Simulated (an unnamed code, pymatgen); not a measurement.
# What does LiCu2Se2 look like in a diffractometer?

Space group I4/mmm (no. 139), a = 3.6596 Å, c = 13.1407 Å.

```csv
site,atom,x,y,z
4e,Se,1/2,1/2,0.1271
4d,Cu,1/2,0,1/4
2a,Li,0,0,0
```

A made-up structure: cell and coordinates come from a PBEsol relaxation of a made-up starting structure.

Q: Which lines appear with Co Kα (mean) X-rays, λ = 1.79026 Å between 5° and 115°, and how strong are they (lines of intensity 2 or more; isotropic B of 0.46 Å² (Se), 0.41 Å² (Cu) and 0.71 Å² (Li))?

```tsv
2θ (°)	d (Å)	I	hkl
15.660	6.5703	100.0	002
29.417	3.5254	54.5	101
37.172	2.8084	38.5	103
43.650	2.4077	32.0	112
48.248	2.1901	4.5	006
49.584	2.1347	13.5	105
52.251	2.0328	81.3	114
58.575	1.8298	30.5	200
61.036	1.7627	10.9	202
64.748	1.6717	11.6	116
64.811	1.6703	6.7	107
66.043	1.6426	10.4	008
66.893	1.6241	10.0	211
71.446	1.5331	10.9	213
79.206	1.4042	3.7	206
80.229	1.3893	6.4	215
82.610	1.3561	2.2	109
87.550	1.2939	9.5	220
89.677	1.2695	3.5	222
93.039	1.2336	5.4	217
94.162	1.2223	16.4	208
94.944	1.2146	2.1	301
99.231	1.1751	2.6	303
99.634	1.1717	2.3	1 1 10
103.514	1.1397	5.8	312
104.039	1.1356	3.0	1 0 11
106.938	1.1140	2.1	226
107.994	1.1065	2.0	305
110.184	1.0915	27.1	314
110.487	1.0895	3.0	219
113.996	1.0673	3.5	2 0 10
```

The strongest lines are 002 at 15.66°, 114 at 52.25° and 101 at 29.42°. Calculated with pymatgen: kinematic powder X-ray diffraction, neutral independent atoms without anomalous dispersion, Lorentz-polarisation factor of an unpolarised beam without monochromator.

Intensity goes as |F|² × multiplicity × Lorentz-polarisation factor, with F = Σ f exp(−B s²) × Σ exp 2πi(hx + ky + lz) over the elements, s = sin θ/λ (f in electrons):

| hkl | s (Å⁻¹) | Se: f·T × phase sum | Cu: f·T × phase sum | Li: f·T × phase sum | abs F | m | LP | I |
| --- | --- | --- | --- | --- | --- | --- | --- | --- |
| 002 | 0.076 | 32.33 × (-0.10) | 27.74 × (-4.00) | 2.43 × (2.00) | 109.4 | 2 | 104.8 | 100.0 |
| 105 | 0.234 | 24.97 × (2.64) | 21.77 × (0.00) | 1.59 × (2.00) | 69.1 | 8 | 8.9 | 13.5 |
| 200 | 0.273 | 23.36 × (4.00) | 20.18 × (4.00) | 1.50 × (2.00) | 177.1 | 4 | 6.1 | 30.5 |

For 002, |F| is 45 % of what all atoms in phase would give; for 105 it is 36 %.

What the underlying runs cost (LiCu2Se2), all on 4 threads of Arm Neoverse V1, shared host:

| program | run | level | atoms | k-mesh | cutoff | wall time |
| --- | --- | --- | --- | --- | --- | --- |
| pymatgen | X-ray powder pattern | – | – | – | – | 1.4 s |
| unnamed code | cell relaxation | PBEsol, spin-polarised | 5 | 10×10×10 | 420 eV | 93 s |

[Logs are printed without paths, hosts, clocks, repeated set-up lines and the standing remarks that a program may print on its own settings, such as how far it seeks lower states.]

[A formula made up here can match a known compound.]
